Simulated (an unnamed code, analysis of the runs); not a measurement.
# Scatterers in a linear Ga chain, part 3 of 5

Which defect blocks the current most, and in which spin?

unnamed code; DFT PBE, plane waves, PAW; relaxation of a chain's period (the session's first sound run).

So far, conductance of the junction (G₀): step 4 (transmission between the leads, 14 atoms) 1.25.

**6. Relaxation of the scattering region, 14 atoms**

This step: DFT PBE, plane waves, PAW; relaxation of a junction in a chain, ends held (unnamed code).

System of this step: linear Ga chain, two Ga replaced by Li, 3 periods apart. The cell holds 14 atoms: 12 Ga and 2 Li. Cell: a = 7.500 Å, b = 7.500 Å, c = 32.255 Å, α = 90.0°, β = 90.0°, γ = 90.0°. Regions: held atoms, 8 atoms (8 Ga); free atoms, 6 atoms (4 Ga and 2 Li). Vacuum lies along a and b. The structure's axis is c.

6 atoms at the defect are free to relax, while 8 stay where the perfect chain has them, so that the ends still repeat as a lead.

input.yaml reads:

```yaml
crystal:
  lattice:
    - [7.5, 0.0, 0.0]
    - [0.0, 7.5, 0.0]
    - [0.0, 0.0, 32.255056909]
  atoms:
    - { symbol: Ga, position: [0.5, 0.5, 0.0] }
    - { symbol: Ga, position: [0.5, 0.5, 0.070950241] }
    - { symbol: Ga, position: [0.5, 0.5, 0.141900482] }
    - { symbol: Ga, position: [0.5, 0.5, 0.212850723] }
    - { symbol: Ga, position: [0.5, 0.5, 0.283800964] }
    - { symbol: Ga, position: [0.5, 0.5, 0.354751206] }
    - { symbol: Li, position: [0.5, 0.5, 0.427375603] }
    - { symbol: Ga, position: [0.5, 0.5, 0.5] }
    - { symbol: Ga, position: [0.5, 0.5, 0.570950241] }
    - { symbol: Li, position: [0.5, 0.5, 0.643574638] }
    - { symbol: Ga, position: [0.5, 0.5, 0.716199036] }
    - { symbol: Ga, position: [0.5, 0.5, 0.787149277] }
    - { symbol: Ga, position: [0.5, 0.5, 0.858099518] }
    - { symbol: Ga, position: [0.5, 0.5, 0.929049759] }
kpoints:
  mp_grid: { grid: [1, 1, 2] }
scf:
  occupations: { method: fermi_dirac, width: 0.05 }
hamiltonian:
  xc: pbe
relax:
  constraints: [{ sites: [0, 1, 2, 3, 10, 11, 12, 13] }]
  f_tol: 0.03
  max_steps: 40
```

Launch:

```
$ dft run input.yaml --threads 4 --pin off --max-ram 8192MiB --backend cpu --events-out ev --progress --plain --runs-dir out
```

Numbers of over 12 decimals in the logs are rounded to 6 here.

The program printed:

```text
Warning: crystal.symmetry: narrowed to the stabiliser of the relax constraints — unitary ops 16 → 8; lowered at sites 4, 5, 10, 11 (the operations that carried what is held of a site onto what its image site leaves free; the constrained walk keeps no symmetry that its constraints do not admit)
[...]
Crystal: 14 atoms, lattice volume = 1814.347 Å³
Basis set: ecut = 420 eV, 35539 PW (Γ), exchange–correlation on 108×108×432 points (8 copies of the dense FFT grid, shifted against one another)
Bands: 98, of which v1, the nominal top of the filled ones, is band 81 counted from 1 (80 counted from 0)
Symmetry: 8 space group operations
k-points: 2
[...]
SCF iter   1: F=—  HF=-45788.323611 eV  |F-HF|=—  |Δ(HF+E_count)|=         —  Δρ=4.89e-3  dr2=1.17e1  ethr=1.77e-3  ⟨swp⟩=6.0  Hψ=818  notcnv=0  defer=1
[...]
SCF iter  13: F=-45787.920379 eV  HF=-45787.920385 eV  |F-HF|=5.72e-6  |Δ(HF+E_count)|=   1.41e-6  Δρ=7.96e-6  dr2=6.10e-6  ethr=1.39e-8  ⟨swp⟩=3.0  Hψ=622  notcnv=0
SCF 1 converged in 13 iterations: F = -45787.920379 eV  dr2 = 6.10e-6
[...]
relax step   1: F+E_penalty+E_count = -45787.92037943 eV  Δ(F+E_penalty+E_count) = +0.000e0 eV  max|allowed force component| = 1.280e0 eV/Å  Δτ_max = 0.0000 Å  (13 SCF iters, dr2 threshold 2.25e-5 eV, accepted)
[...]
SCF iter   6: F=-45788.013053 eV  HF=-45788.013136 eV  |F-HF|=8.28e-5  |Δ(HF+E_count)|=   4.56e-6  Δρ=2.53e-5  dr2=8.94e-5  ethr=6.17e-8  ⟨swp⟩=3.0  Hψ=668  notcnv=0
SCF 2 converged in 6 iterations: F = -45788.013053 eV  dr2 = 8.94e-5
relax step   2: F+E_penalty+E_count = -45788.01305344 eV  Δ(F+E_penalty+E_count) = -9.267e-2 eV  max|allowed force component| = 3.077e-1 eV/Å  Δτ_max = 0.0603 Å  (6 SCF iters, dr2 threshold 1.00e-4 eV, accepted)
SCF iter   1: F=—  HF=-45788.028313 eV  |F-HF|=—  |Δ(HF+E_count)|=         —  Δρ=1.02e-3  dr2=5.07e-1  ethr=2.53e-3  ⟨swp⟩=2.0  Hψ=252  notcnv=0  defer=10
[...]
SCF iter   7: F=-45788.019712 eV  HF=-45788.019716 eV  |F-HF|=4.60e-6  |Δ(HF+E_count)|=   1.97e-7  Δρ=6.44e-6  dr2=5.69e-6  ethr=3.65e-9  ⟨swp⟩=4.0  Hψ=558  notcnv=0
SCF 3 converged in 7 iterations: F = -45788.019712 eV  dr2 = 5.69e-6
relax step   3: F+E_penalty+E_count = -45788.01971184 eV  Δ(F+E_penalty+E_count) = -6.658e-3 eV  max|allowed force component| = 1.190e-2 eV/Å  Δτ_max = 0.0235 Å  (7 SCF iters, dr2 threshold 5.92e-6 eV, accepted)
[...]
SCF iter   7: F=-45788.019716 eV  HF=-45788.019716 eV  |F-HF|=2.93e-8  |Δ(HF+E_count)|=   1.18e-8  Δρ=7.39e-7  dr2=4.61e-8  ethr=6.17e-11  ⟨swp⟩=4.0  Hψ=560  notcnv=0
SCF 4 converged in 7 iterations: F = -45788.019716 eV  dr2 = 4.61e-8
relax step   4: F+E_penalty+E_count = -45788.01971621 eV  Δ(F+E_penalty+E_count) = -4.376e-6 eV  max|allowed force component| = 1.234e-2 eV/Å  Δτ_max = 0.0000 Å  (7 SCF iters, accepted)
SCF converged after 7 iterations
Free energy (F): -45788.019716 eV
[...]
Internal energy: -45787.810705 eV  (E = F + TS)
E sigma→0 (E₀):  -45787.915211 eV
Entropy (-TS):   -0.209011 eV (-14.929 meV/atom)
Fermi energy:    -2.012495 eV
[...]
--- Forces (eV/Å), atoms counted from 1 ---
  atom   1  Ga    -0.00000000     0.00000000     0.02205620
  atom   2  Ga     0.00000000     0.00000000    -0.04900894
  atom   3  Ga     0.00000000     0.00000000     0.04542410
  atom   4  Ga     0.00000000     0.00000000    -0.68588886
  atom   5  Ga     0.00000000     0.00000000     0.01234227
  atom   6  Ga     0.00000000     0.00000000    -0.00765543
  atom   7  Li    -0.00000000     0.00000000    -0.00734557
  atom   8  Ga     0.00000000     0.00000000    -0.00974765
  atom   9  Ga    -0.00000000     0.00000000     0.01001675
  atom  10  Li    -0.00000000     0.00000000     0.00349709
  atom  11  Ga    -0.00000000     0.00000000    -0.12934297
  atom  12  Ga     0.00000000     0.00000000     0.75302237
  atom  13  Ga    -0.00000000     0.00000000     0.02190173
  atom  14  Ga    -0.00000000     0.00000000     0.02068082
  max |Σ_I F_I| component: 4.81e-5 eV/Å
--- Relaxed structure (4 steps of the walk, 4 accepted, 0 SCFs on fresh bases) ---
  F+E_penalty+E_count = -45788.01971621 eV   max|allowed force component| = 1.234e-2 eV/Å
  atoms:
    - { symbol: Ga, position: [0.5, 0.5, 7.142857238224516e-11] }
    - { symbol: Ga, position: [0.5, 0.5, 0.070950] }
    - { symbol: Ga, position: [0.5, 0.5, 0.141900] }
    - { symbol: Ga, position: [0.5, 0.5, 0.212851] }
    - { symbol: Ga, position: [0.5, 0.5, 0.281997] }
    - { symbol: Ga, position: [0.5, 0.5, 0.353299] }
    - { symbol: Li, position: [0.5, 0.5, 0.424930] }
    - { symbol: Ga, position: [0.5, 0.5, 0.497405] }
    - { symbol: Ga, position: [0.5, 0.5, 0.572245] }
    - { symbol: Li, position: [0.5, 0.5, 0.644679] }
    - { symbol: Ga, position: [0.5, 0.5, 0.716199] }
    - { symbol: Ga, position: [0.5, 0.5, 0.787149] }
    - { symbol: Ga, position: [0.5, 0.5, 0.858100] }
    - { symbol: Ga, position: [0.5, 0.5, 0.929050] }
```

Wall time 24 s (4 threads of Arm Neoverse V1, shared host); peak memory 2.2 GiB; 88 s of CPU time.

The steps of the relaxation:

```csv
step,energy less that of the first step (eV),largest force component (eV/Å)
1,0.0000,1.2796
2,-0.0927,0.3077
3,-0.0993,0.0119
4,-0.0993,0.0123
```

The atoms that moved most (Å):

```csv
atom,dx,dy,dz,length
Ga8,0.000,0.000,-0.084,0.084
Li7,0.000,0.000,-0.079,0.079
Ga5,0.000,0.000,-0.058,0.058
Ga6,0.000,0.000,-0.047,0.047
Ga9,0.000,0.000,0.042,0.042
Li10,0.000,0.000,0.036,0.036
```

This step gave:

```yaml
energy_at_zero_smearing: -45787.9152 eV
```

The largest force component on a free atom ends at 0.012 eV/Å, under the limit of 0.03. The first Li ends nearest to Ga at 2.31 Å and Ga at 2.34 Å.

**7. Transmission between the leads, 14 atoms (run 2)**

This step: DFT PBE, plane waves, PAW; transmission of a junction in a chain (unnamed code).

The transmission is computed for this geometry in the same way.

input.yaml reads:

```yaml
crystal:
  lattice:
    - [7.5, 0.0, 0.0]
    - [0.0, 7.5, 0.0]
    - [0.0, 0.0, 32.255056909]
  atoms:
    - { symbol: Ga, position: [0.5, 0.5, 1.0e-10] }
    - { symbol: Ga, position: [0.5, 0.5, 0.0709502411] }
    - { symbol: Ga, position: [0.5, 0.5, 0.1419004821] }
    - { symbol: Ga, position: [0.5, 0.5, 0.2128507231] }
    - { symbol: Ga, position: [0.5, 0.5, 0.281997168] }
    - { symbol: Ga, position: [0.5, 0.5, 0.3532993814] }
    - { symbol: Li, position: [0.5, 0.5, 0.4249303636] }
    - { symbol: Ga, position: [0.5, 0.5, 0.4974048055] }
    - { symbol: Ga, position: [0.5, 0.5, 0.5722448815] }
    - { symbol: Li, position: [0.5, 0.5, 0.6446788375] }
    - { symbol: Ga, position: [0.5, 0.5, 0.7161990356] }
    - { symbol: Ga, position: [0.5, 0.5, 0.7871492771] }
    - { symbol: Ga, position: [0.5, 0.5, 0.8580995181] }
    - { symbol: Ga, position: [0.5, 0.5, 0.9290497591] }
kpoints:
  mp_grid: { grid: [1, 1, 4] }
scf:
  occupations: { method: fermi_dirac, width: 0.05 }
hamiltonian:
  xc: pbe
output:
  transmission:
    e_range: [-2, 2]
    de: 0.035
    kmesh: [1, 1]
    reduced_basis: true
    leads: [[13, 0]]
  dos: { projected: true, e_range: [-4, 3] }
  write_potential: true
  write_density: true
  volumetric_format: npy
```

The program printed:

```text
[...]
Crystal: 14 atoms, lattice volume = 1814.347 Å³
Basis set: ecut = 420 eV, 35539 PW (Γ)
Bands: 98, of which v1, the nominal top of the filled ones, is band 81 counted from 1 (80 counted from 0)
Symmetry: 8 space group operations
[...]
k-points: 3 of 4 (time reversal used)
[...]
SCF iter   1: F=—  HF=-45788.353167 eV  |F-HF|=—  |Δ(HF+E_count)|=         —  Δρ=4.45e-3  dr2=1.01e1  ethr=1.77e-3  ⟨swp⟩=6.3  Hψ=1225  notcnv=0  defer=1
[...]
SCF iter  14: F=-45788.019840 eV  HF=-45788.019840 eV  |F-HF|=4.46e-8  |Δ(HF+E_count)|=   1.29e-8  Δρ=1.01e-6  dr2=9.44e-8  ethr=6.17e-11  ⟨swp⟩=11.3  Hψ=818  notcnv=0
SCF 1 converged in 14 iterations: F = -45788.019840 eV  dr2 = 9.44e-8
[...]
transmission: 40 of 240 steps passed
transmission: 80 of 240 steps passed
[...]
transmission: 240 of 240 steps passed
[...]
SCF converged after 14 iterations
Free energy (F): -45788.019840 eV
[...]
Internal energy: -45787.810744 eV  (E = F + TS)
E sigma→0 (E₀):  -45787.915292 eV
Entropy (-TS):   -0.209096 eV (-14.935 meV/atom)
Fermi energy:    -2.013153 eV
[...]
--- Band table (eV) ---
  k-point 0: bands = [... 77 lower, -2.3806, -2.2045, -2.2045, -2.0270, -2.0270, -1.8548, -1.8548, -1.5407, ... 13 higher]
  k-point 1: bands = [... 77 lower, -2.3922, -2.2101, -2.2101, -2.0035, -2.0035, -1.8851, -1.8851, -1.5189, ... 13 higher]
  k-point 2: bands = [... 77 lower, -2.4018, -2.2151, -2.2151, -1.9519, -1.9519, -1.9426, -1.9426, -1.4975, ... 13 higher]
--- Transmission ---
  basis      : 497 plane waves across, 40 finite elements along
  points     : 1, standing for a mesh of 1 x 1
[...]
filled         : 35.4 meV under the level at which it is neutral
    channels       : 2.000000e0 a spin
[...]
junction   : crystal 0 to crystal 0, -0.45 to 29.52 Å
    transmission   : 3.687971e-1 a spin
[...]
conductance    : 8.3853e13 S/m² at 300 K (8.2061e13 on every other energy)
[...]
resistance     : 8.2958e-3 Ω µm² beyond half of each lead's own
```

It took 45 s on 4 threads; peak memory 2.3 GiB.

Numbers from this step:

```yaml
energy_at_zero_smearing: -45787.9153 eV
transmission_at_the_energy_nearest_the_fermi_level_one_spin: 0.3688
step_of_the_lead_s_hamiltonian: 113.7 meV
conductance_of_the_junction: 0.6088 G₀
```

Transmission, one spin against energy, zero at the Fermi level:

energy (eV), transmission, one spin and a bar:
```
   -2.000       0.00 
   -1.895       0.00 
   -1.790       0.00 
   -1.685       0.00 
   -1.615       0.00 
   -1.510       0.00 
   -1.405       0.00 
   -1.300       0.00 
   -1.195       0.00 
   -1.090       0.00 
   -0.985       0.00 
   -0.915       0.00 
   -0.810       0.00 
   -0.705       0.00 
   -0.600       0.00 
   -0.495       0.00 
   -0.390       0.00 
   -0.285       0.00 
   -0.215       0.01 
   -0.110       0.05 #
   -0.005       0.37 ######
    0.065       1.94 ##############################
    0.100       1.31 ####################
    0.205       0.18 ###
    0.310       0.07 #
    0.415       0.05 #
    0.485       0.04 #
    0.590       0.04 #
    0.695       0.04 #
    0.800       0.04 #
    0.905       0.04 #
    1.010       0.05 #
    1.115       0.07 #
    1.185       0.08 #
    1.290       0.11 ##
    1.395       0.16 ##
    1.500       0.24 ####
    1.605       0.39 ######
    1.710       0.67 ##########
    1.815       1.20 ###################
    1.885       1.67 ##########################
```

Table of open channels of the lead, one spin by energy, zero at the Fermi level:

```csv
energy (eV),"open channels of the lead, one spin"
-2.000,1
-1.895,1
-1.790,1
-1.685,1
-1.615,1
-1.510,1
-1.405,0
-1.300,0
-1.195,0
-1.090,0
-0.985,0
-0.915,0
-0.810,0
-0.705,0
-0.600,0
-0.495,0
-0.390,2
-0.285,2
-0.215,2
-0.110,2
-0.005,2
0.100,2
0.205,2
0.310,3
0.415,3
0.485,3
0.590,3
0.695,3
0.800,3
0.905,3
1.010,3
1.115,3
1.185,3
1.290,3
1.395,3
1.500,3
1.605,3
1.710,3
1.815,3
1.885,3
```

Projected DOS an atom over height of the atomic layer and energy from the Fermi level. Layers: Ga Ga Ga Ga Ga Ga Li Ga Ga Li Ga Ga Ga Ga (hydrogen named only where alone); broadened by a Gaussian of 0.15 eV, since few k-points sample the long cell.

Ten even steps from '0' (0.00 states/eV) to '9' (4.07 states/eV), each cell a mean:
```
22121200002121
33140400003041
11120300002020
01301300003003
11301302203103
22114309904411
33345406704543
44433105501334
11100001100001
00000100001000
00000100001000
00000100001000
00000200002000
00000000000000
00000000000000
00000000000000
00000000000000
11100100001001
00000000000000
00000000000000
00000000000000
11111100001111
```
Columns: height of the atomic layer (Å) from 3.2e-9 to 30.0; rows upwards: energy from the Fermi level (eV) from -3.98 to 1.47.

The conductance is 0.609 G₀, with 2 channels a spin open in the lead; the transmission at the nearest energy alone would give 0.369 G₀, so T(E) varies within the thermal window. The lead's Hamiltonian steps by 113.7 meV, which the program calls too much for a lead. The largest term of the program's error estimate is 474 %.

**8. Landauer integrals, 14 atoms (run 2)**

This step: Landauer integrals over the computed T(E), interpolated linearly between its energies (analysis of the runs above).

This step gave:

```yaml
conductance_at_300_k_interpolated_from_t_e: 0.6190 G₀
thermopower_at_300_k: -104.2 μV/K
lorenz_number_over_l0: 0.6490
```

T(E) held rigid; rough near sharp steps of T(E). Table of conductance at 300 K by shift of the leads' level:

shift of the leads' level (eV), log10 conductance at 300 K (G₀) and a bar from the least value:
```
   -0.250       -2.1 
   -0.200       -1.8 #####
   -0.100       -1.0 ################
   -0.050       -0.6 #####################
    0.000       -0.2 ###########################
    0.100        0.0 ##############################
    0.150       -0.2 ##########################
    0.200       -0.6 ######################
    0.250       -0.8 ##################
    0.350       -1.2 #############
    0.400       -1.3 ############
    0.450       -1.4 ###########
    0.550       -1.4 ##########
    0.600       -1.4 ##########
    0.650       -1.4 ##########
    0.750       -1.4 ##########
    0.800       -1.4 ##########
    0.850       -1.4 ##########
    0.950       -1.3 ###########
    1.000       -1.3 ############
    1.050       -1.2 #############
    1.150       -1.1 ##############
    1.200       -1.1 ###############
    1.250       -1.0 ################
    1.300       -0.9 #################
    1.400       -0.8 ###################
    1.450       -0.7 ####################
    1.500       -0.6 #####################
    1.600       -0.4 ########################
    1.650       -0.3 #########################
```

T(E) held rigid; rough near sharp steps of T(E). Table of thermopower at 300 K by shift of the leads' level:

```csv
shift of the leads' level (eV),thermopower at 300 K (μV/K)
-0.250,-153
-0.200,-147
-0.100,-153
-0.050,-145
0.000,-104
0.100,40.4
0.150,97.9
0.200,116
0.250,95.9
0.350,43.9
0.400,29.2
0.450,19.4
0.550,7.25
0.600,3.07
0.650,-0.339
0.750,-5.66
0.800,-7.81
0.850,-9.75
0.950,-13.2
1.000,-14.8
1.050,-16.3
1.150,-19.3
1.200,-20.8
1.250,-22.4
1.300,-24.0
1.400,-27.6
1.450,-29.7
1.500,-31.8
1.600,-36.5
1.650,-38.6
```

The two levels move by half the bias each and T(E) is held rigid. Current from the zero-bias T(E) against bias:

```csv
bias (V),current from the zero-bias T(E) (μA)
0.000,0
0.100,5.01
0.200,10.2
0.300,13.7
0.400,15.4
0.500,16.3
0.600,16.7
0.700,17.0
0.800,17.2
0.900,17.4
1.000,17.6
1.100,17.7
1.200,17.9
1.300,18.0
1.400,18.1
1.500,18.3
1.600,18.4
1.700,18.6
1.800,18.8
1.900,18.9
2.000,19.1
```

The thermopower is -104 μV/K. The Lorenz ratio is 0.65, where the Wiedemann-Franz law gives 1. Moving the level by up to 0.1 eV either way gives -153 to 40 μV/K.

(Continued in part 4 of 5.)

[Logs are printed without paths, hosts, clocks, repeated set-up lines and the standing remarks that a program may print on its own settings, such as how far it seeks lower states.]

[Hosts, paths, dates, database ids (printed as entryN), source tags and the programs' standing remarks are cut or masked in the printed files.]
